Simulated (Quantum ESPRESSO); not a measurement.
# Dipole at the next field: Cl-GeGe-Cl chair, 1 layer

How the rows were computed: Quantum ESPRESSO 7.5, RPBE, GBRV ultrasoft, PBE files; sawtooth field along the normal with dipole correction, ions clamped, threshold 1e-9 Ry; cell area 15.422 Å².

```tsv
field (V/Å)	dipole (e Å a cell)
0	0.00000
0.1	0.04832
0.2	0.09658
```

One more run was made and is withheld. What is the dipole at 0.4 V/Å, and what electrostatic thickness 4πα/A follows from the rows?

By hand: The slope is (0.09658 − (0.00000))/0.2 = 0.4829 e Å²/V, so 4πα/A = 180.95 × 0.4829/15.422 = 5.67 Å. Linear response gives p = 0.00000 + 0.4829 × (0.4) = 0.19316 e Å; a parabola through the three rows gives 0.19292.

**The withheld run.** p = 0.19329 e Å. The line misses by 0.1 % of the induced dipole and the parabola by 0.2 %. The response is linear over this range.

Caveats: Electrons alone respond; local and semilocal functionals tend to overscreen.

Measured cost of this study's runs, whether or not they are used above (Quantum ESPRESSO's pw.x, SCF, RPBE, GeCl, 4 atoms, k-mesh 12×12×1, cutoff 40 Ry): 4 runs, 88 s to 2.3 min each, on 4 MPI ranks of Arm Neoverse V1, shared host.

[Logs are printed without paths, hosts, clocks, repeated set-up lines and the standing remarks that a program may print on its own settings, such as how far it seeks lower states.]
